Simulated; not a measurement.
# Thickness series of a NbN/SiC/Mo junction, part 2 of 7

Aim: the conductance of NbN/SiC/Mo junctions as the barrier thickens. The lower electrode is NbN rock salt(001), the upper one Mo bcc(001); the barrier is SiC zinc blende(001) (Si and Si faces). In the first transport cell, after relaxation, the nearest pair of electrode and barrier is Nb–Si at 2.75 Å, at a slant, at the lower face and Mo–Si at 2.65 Å, at a slant, at the upper one. All share a net of side 3.111 Å, which strains the lower electrode by -0.5 %, the upper one by -1.2 % and the barrier by +0.4 %, against typed lattice constants near PBE's. The first steps treat the bulk electrodes alone.

PBE DFT, plane waves, PAW files (the session's first sound run).

So far. Step 2 (The strained electrode, 4 atoms, electrode NbN rock …): Little changed from the start: no atom moved by 0.005 Å and no cell edge by 0.1 %.

## (4) Relaxation

System of this step: NbN/SiC/Mo. The cell holds 21 atoms: 4 N, 4 Nb, 5 Si, 4 C and 4 Mo. Its edges and angles: a = 3.111 Å, b = 3.111 Å, c = 40.044 Å, α = 90.0°, β = 90.0°, γ = 90.0°. Vacuum lies along c.

The starting distances are typed guesses, too rough for a quantity that is exponential in distance. A short slab in vacuum serves: only the barrier and the layers next to it are taken over, and later cells can add or drop layers in the barrier's middle. The dipole correction removes the field that unlike faces would set up across the vacuum.

Input file input.yaml:

```yaml
crystal:
  lattice:
    - [3.111, 0.0, 0.0]
    - [0.0, 3.111, 0.0]
    - [0.0, 0.0, 40.0435801606]
  atoms:
    - { symbol: "N", position: [0.5, 0.5, 0.1997823363] }
    - { symbol: Nb, position: [0.0, 0.0, 0.1997823363] }
    - { symbol: "N", position: [0.0, 0.0, 0.2551503517] }
    - { symbol: Nb, position: [0.5, 0.5, 0.2551503517] }
    - { symbol: "N", position: [0.5, 0.5, 0.3105183671] }
    - { symbol: Nb, position: [0.0, 0.0, 0.3105183671] }
    - { symbol: "N", position: [0.0, 0.0, 0.3658863825] }
    - { symbol: Nb, position: [0.5, 0.5, 0.3658863825] }
    - { symbol: Si, position: [0.5, 0.0, 0.4240275248] }
    - { symbol: C, position: [0.0, 0.0, 0.4512869951] }
    - { symbol: Si, position: [0.0, 0.5, 0.4785464653] }
    - { symbol: C, position: [0.5, 0.5, 0.5058059355] }
    - { symbol: Si, position: [0.5, 0.0, 0.5330654057] }
    - { symbol: C, position: [0.0, 0.0, 0.560324876] }
    - { symbol: Si, position: [0.0, 0.5, 0.5875843462] }
    - { symbol: C, position: [0.5, 0.5, 0.6148438164] }
    - { symbol: Si, position: [0.5, 0.0, 0.6421032867] }
    - { symbol: Mo, position: [0.0, 0.5, 0.6811985854] }
    - { symbol: Mo, position: [0.5, 0.0, 0.7208716115] }
    - { symbol: Mo, position: [0.0, 0.5, 0.7605446376] }
    - { symbol: Mo, position: [0.5, 0.0, 0.8002176637] }
kpoints:
  mp_grid: { grid: [8, 8, 1] }
scf:
  occupations: { method: fermi_dirac, width: 0.1 }
  max_iter: 150
hamiltonian:
  xc: pbe
efield:
  axis: 3
  dipole_correction: true
relax:
  f_tol: 0.04
  max_steps: 60
output:
  forces: true
```

Launch:

```
$ dft run input.yaml --threads 4 --pin off --max-ram 12288MiB --backend cpu --events-out ev --progress --plain --runs-dir out
```

Numbers of over 12 decimals in the logs are rounded to 6 here.

The program printed:

```text
[...]
Crystal: 21 atoms, lattice volume = 387.555 Å³
Basis set: ecut = 420 eV, 7661 PW (Γ), exchange–correlation on 48×48×540 points (8 copies of the dense FFT grid, shifted against one another)
Bands: 103, of which v1, the nominal top of the filled ones, is band 82 counted from 1 (81 counted from 0)
Symmetry: 4 space group operations
[...]
k-points: 25 of 64
[...]
SCF iter   1: F=—  HF=-43756.612394 eV  |F-HF|=—  |Δ(HF+E_count)|=         —  Δρ=6.73e-3  dr2=4.79e0  ethr=1.77e-3  p=-0.035 e·Å  D=-1.64e-2 V/Å  ΔV_dip=0.66 eV  dr2_dipole=4.71e-5  V_vac-E_F(+/−)=4.10/3.45 eV  ⟨swp⟩=9.1  Hψ=13165  notcnv=0
efield: sawtooth ramp at fractional position 0.9500 (placed from the atoms, in the widest stretch of the axis that holds none; the zero of the levels goes with the place), width 0.1000; the density the first Hamiltonian is built on has a dipole p = -0.035 e·Å; the dipole correction subtracts the counter field D = -1.64e-2 V/Å, which shifts the + side's vacuum level by +0.66 eV against the − side's; the planar-averaged density in the ramp window peaks in size at 1.3e-4 e/Å³
[...]
SCF iter   2: F=—  HF=-43756.522949 eV  |F-HF|=—  |Δ(HF+E_count)|=   8.94e-2  Δρ=3.53e-3  dr2=1.28e-1  ethr=1.77e-3  p=-0.038 e·Å  D=-1.76e-2 V/Å  ΔV_dip=0.71 eV  dr2_dipole=1.43e-2  V_vac-E_F(+/−)=3.96/3.25 eV  ⟨swp⟩=2.3  Hψ=3311  notcnv=0  defer=1
[...]
SCF iter   7: F=-43756.513353 eV  HF=-43756.513361 eV  |F-HF|=8.01e-6  |Δ(HF+E_count)|=   7.97e-7  Δρ=1.85e-5  dr2=8.77e-6  ethr=2.44e-8  p=-0.041 e·Å  D=-1.93e-2 V/Å  ΔV_dip=0.77 eV  dr2_dipole=1.88e-6  V_vac-E_F(+/−)=3.95/3.18 eV  ⟨swp⟩=4.7  Hψ=8151  notcnv=0
WARN: efield: at this solve's end the planar-averaged density reaches 3.39e-5 e/Å³ inside the ramp window [0.9250, 0.0750] (bound 1e-5 e/Å³); the window's nearer edge stands 5.00 Å from this solve's nearest atom along the axis. Its work functions, free energy, forces, stress, dipole, levels and responses can be off, and this figure does not tell by how much. A short vacuum, a low `basis.ecutwfc` or `basis.ecutrho_ratio` and negative occupations (`scf.occupations.method`) can put density there. See the manual's quickstart, § The vacuum guard
SCF 1 converged in 7 iterations: F = -43756.513353 eV  dr2 = 8.77e-6
[...]
relax step   1: F+E_penalty+E_count = -43756.51335339 eV  Δ(F+E_penalty+E_count) = +0.000e0 eV  max|allowed force component| = 2.301e0 eV/Å  Δτ_max = 0.0000 Å  (7 SCF iters, dr2 threshold 4.00e-5 eV, accepted)
[...]
SCF iter   1: F=—  HF=-43757.213550 eV  |F-HF|=—  |Δ(HF+E_count)|=         —  Δρ=1.07e-2  dr2=1.81e0  ethr=1.03e-3  p=-0.041 e·Å  D=-1.93e-2 V/Å  ΔV_dip=0.77 eV  dr2_dipole=8.02e-1  V_vac-E_F(+/−)=3.99/3.22 eV  ⟨swp⟩=1.4  Hψ=9463  notcnv=0  defer=1
efield: sawtooth ramp at fractional position 0.9500 (handed on by an earlier solve), width 0.1000; the density the first Hamiltonian is built on has a dipole p = -0.041 e·Å; the dipole correction subtracts the counter field D = -1.93e-2 V/Å, which shifts the + side's vacuum level by +0.77 eV against the − side's; the planar-averaged density in the ramp window peaks in size at 2.4e-5 e/Å³
[...]
SCF iter   2: F=—  HF=-43757.200324 eV  |F-HF|=—  |Δ(HF+E_count)|=   1.32e-2  Δρ=6.59e-3  dr2=5.37e-1  ethr=1.03e-3  p=-0.044 e·Å  D=-2.05e-2 V/Å  ΔV_dip=0.82 eV  dr2_dipole=4.75e-2  V_vac-E_F(+/−)=3.85/3.04 eV  ⟨swp⟩=2.9  Hψ=3900  notcnv=0  defer=2
[...]
SCF iter   6: F=-43757.152583 eV  HF=-43757.152614 eV  |F-HF|=3.11e-5  |Δ(HF+E_count)|=   5.01e-5  Δρ=6.16e-5  dr2=4.50e-5  ethr=6.10e-8  p=-0.050 e·Å  D=-2.35e-2 V/Å  ΔV_dip=0.94 eV  dr2_dipole=1.67e-6  V_vac-E_F(+/−)=3.86/2.91 eV  ⟨swp⟩=3.6  Hψ=10491  notcnv=0
[...]
SCF 2 converged in 6 iterations: F = -43757.152583 eV  dr2 = 4.50e-5
relax step   2: F+E_penalty+E_count = -43757.15258316 eV  Δ(F+E_penalty+E_count) = -6.392e-1 eV  max|allowed force component| = 1.085e0 eV/Å  Δτ_max = 0.1992 Å  (6 SCF iters, dr2 threshold 1.00e-4 eV, accepted)
[...]
SCF iter   6: F=-43757.302866 eV  HF=-43757.302926 eV  |F-HF|=5.95e-5  |Δ(HF+E_count)|=   3.96e-6  Δρ=5.46e-5  dr2=6.28e-5  ethr=4.48e-8  p=-0.030 e·Å  D=-1.40e-2 V/Å  ΔV_dip=0.56 eV  dr2_dipole=7.72e-6  V_vac-E_F(+/−)=3.83/3.27 eV  ⟨swp⟩=3.7  Hψ=10429  notcnv=0
[...]
SCF 3 converged in 6 iterations: F = -43757.302866 eV  dr2 = 6.28e-5
relax step   3: F+E_penalty+E_count = -43757.30286626 eV  Δ(F+E_penalty+E_count) = -1.503e-1 eV  max|allowed force component| = 7.826e-1 eV/Å  Δτ_max = 0.1434 Å  (6 SCF iters, dr2 threshold 7.35e-5 eV, accepted)
[...]
relax step   4: F+E_penalty+E_count = -43757.32187575 eV  Δ(F+E_penalty+E_count) = -1.901e-2 eV  max|allowed force component| = 3.164e-1 eV/Å  Δτ_max = 0.0431 Å  (6 SCF iters, dr2 threshold 1.00e-4 eV, accepted)
[...]
relax step   5: F+E_penalty+E_count = -43757.33094304 eV  Δ(F+E_penalty+E_count) = -9.067e-3 eV  max|allowed force component| = 1.244e-1 eV/Å  Δτ_max = 0.0498 Å  (6 SCF iters, dr2 threshold 1.64e-5 eV, accepted)
[...]
relax step   6: F+E_penalty+E_count = -43757.33362479 eV  Δ(F+E_penalty+E_count) = -2.682e-3 eV  max|allowed force component| = 2.773e-2 eV/Å  Δτ_max = 0.0181 Å  (6 SCF iters, dr2 threshold 2.39e-6 eV, accepted)
[...]
SCF iter   4: F=-43757.333625 eV  HF=-43757.333625 eV  |F-HF|=2.30e-8  |Δ(HF+E_count)|=   9.74e-9  Δρ=1.91e-6  dr2=3.30e-8  ethr=6.10e-11  p=-0.036 e·Å  D=-1.69e-2 V/Å  ΔV_dip=0.68 eV  dr2_dipole=6.16e-10  V_vac-E_F(+/−)=3.85/3.17 eV  ⟨swp⟩=3.1  Hψ=9146  notcnv=0
[...]
SCF 7 converged in 4 iterations: F = -43757.333625 eV  dr2 = 3.30e-8
relax step   7: F+E_penalty+E_count = -43757.33362517 eV  Δ(F+E_penalty+E_count) = -3.763e-7 eV  max|allowed force component| = 2.775e-2 eV/Å  Δτ_max = 0.0000 Å  (4 SCF iters, accepted)
SCF converged after 4 iterations
Free energy (F): -43757.333625 eV
[...]
Internal energy: -43757.075553 eV  (E = F + TS)
E sigma→0 (E₀):  -43757.204589 eV
Entropy (-TS):   -0.258073 eV (-12.289 meV/atom)
Fermi energy:    9.265569 eV
Dipole field:    D = -0.016883 V/Å  (p = -0.036159 e·Å, saw-weighted, corrected)
Work function:   Φ+ = 3.8473 eV   Φ− = 3.1714 eV
Levels:          The Fermi level and band energies are counted from a zero that moves with the ramp; work functions are not
Vacuum region:   at the solve's end the planar-averaged density reaches 1.20e-5 e/Å³ inside the ramp window [0.9250, 0.0750] (bound 1e-5 e/Å³)
[...]
--- Forces (eV/Å), atoms counted from 1 ---
  atom   1  N      0.00000000     0.00000000     0.00671902
  atom   2  Nb     0.00000000     0.00000000     0.00047997
  atom   3  N      0.00000000     0.00000000     0.01640855
  atom   4  Nb     0.00000000     0.00000000     0.00064237
  atom   5  N      0.00000000     0.00000000    -0.02774762
  atom   6  Nb     0.00000000     0.00000000     0.00118101
  atom   7  N      0.00000000     0.00000000    -0.01025295
  atom   8  Nb     0.00000000     0.00000000    -0.00012230
  atom   9  Si     0.00000000     0.00000000     0.00036953
  atom  10  C      0.00000000     0.00000000     0.00695177
  atom  11  Si     0.00000000     0.00000000     0.00403726
  atom  12  C      0.00000000     0.00000000    -0.00409022
  atom  13  Si     0.00000000     0.00000000     0.00457508
  atom  14  C      0.00000000     0.00000000    -0.00159042
  atom  15  Si     0.00000000     0.00000000    -0.00112830
  atom  16  C      0.00000000     0.00000000     0.00106910
  atom  17  Si     0.00000000     0.00000000     0.00168758
  atom  18  Mo     0.00000000     0.00000000    -0.00227405
  atom  19  Mo     0.00000000     0.00000000    -0.00555798
  atom  20  Mo     0.00000000     0.00000000     0.00385500
  atom  21  Mo     0.00000000     0.00000000     0.00482656
  max |Σ_I F_I| component: 3.90e-5 eV/Å
--- Relaxed structure (7 steps of the walk, 7 accepted, 0 SCFs on fresh bases) ---
  F+E_penalty+E_count = -43757.33362517 eV   max|allowed force component| = 2.775e-2 eV/Å
  atoms:
    - { symbol: N, position: [0.5, 0.5, 0.193458] }
    - { symbol: Nb, position: [0.0, 0.0, 0.201900] }
    - { symbol: N, position: [0.0, 0.0, 0.254403] }
    - { symbol: Nb, position: [0.5, 0.5, 0.251720] }
    - { symbol: N, position: [0.5, 0.5, 0.308576] }
    - { symbol: Nb, position: [0.0, 0.0, 0.311946] }
    - { symbol: N, position: [0.0, 0.0, 0.364163] }
    - { symbol: Nb, position: [0.5, 0.5, 0.368648] }
    - { symbol: Si, position: [0.5, 0.0, 0.425161] }
    - { symbol: C, position: [0.0, 0.0, 0.452470] }
    - { symbol: Si, position: [0.0, 0.5, 0.479572] }
    - { symbol: C, position: [0.5, 0.5, 0.506875] }
    - { symbol: Si, position: [0.5, 0.0, 0.534087] }
    - { symbol: C, position: [0.0, 0.0, 0.561384] }
    - { symbol: Si, position: [0.0, 0.5, 0.588485] }
    - { symbol: C, position: [0.5, 0.5, 0.615805] }
    - { symbol: Si, position: [0.5, 0.0, 0.645198] }
    - { symbol: Mo, position: [0.0, 0.5, 0.682207] }
    - { symbol: Mo, position: [0.5, 0.0, 0.720009] }
    - { symbol: Mo, position: [0.0, 0.5, 0.761201] }
    - { symbol: Mo, position: [0.5, 0.0, 0.795829] }
```

Elapsed: 2.9 min, on 4 threads of Arm Neoverse V1, shared host; peak memory 1.6 GiB; 11 min of CPU time.

Step by step:

| step | energy less that of the first step (eV) | largest force component (eV/Å) |
| --- | --- | --- |
| 1 | 0.0000 | 2.3012 |
| 2 | -0.6392 | 1.0848 |
| 3 | -0.7895 | 0.7826 |
| 4 | -0.8085 | 0.3164 |
| 5 | -0.8176 | 0.1244 |
| 6 | -0.8203 | 0.0277 |
| 7 | -0.8203 | 0.0277 |

The run keeps the 4 symmetry operations that it works with, so distortions that break them were not tested.

The atoms that moved most (Å):

| atom | dx | dy | dz | length |
| --- | --- | --- | --- | --- |
| N1 | 0.000 | 0.000 | -0.253 | 0.253 |
| Mo21 | 0.000 | 0.000 | -0.176 | 0.176 |
| Nb4 | 0.000 | 0.000 | -0.137 | 0.137 |
| Si17 | 0.000 | 0.000 | 0.124 | 0.124 |
| Nb8 | 0.000 | 0.000 | 0.111 | 0.111 |
| Nb2 | 0.000 | 0.000 | 0.085 | 0.085 |
| N5 | 0.000 | 0.000 | -0.078 | 0.078 |
| N7 | 0.000 | 0.000 | -0.069 | 0.069 |

This step gave:

```yaml
free_energy: -43757.3336 eV
fermi_energy: 9.266 eV
```

The largest force component on a free atom ends at 0.028 eV/Å. At one or more of this run's solves the program warned of density in the dipole ramp over its bound, where dipole, forces and levels can be off.

[end of part 2 of 7]

[Logs are printed without paths, hosts, clocks, repeated set-up lines and the standing remarks that a program may print on its own settings, such as how far it seeks lower states.]

[Hosts, paths, dates, database ids (printed as entryN), source tags and the programs' standing remarks are cut or masked in the printed files.]
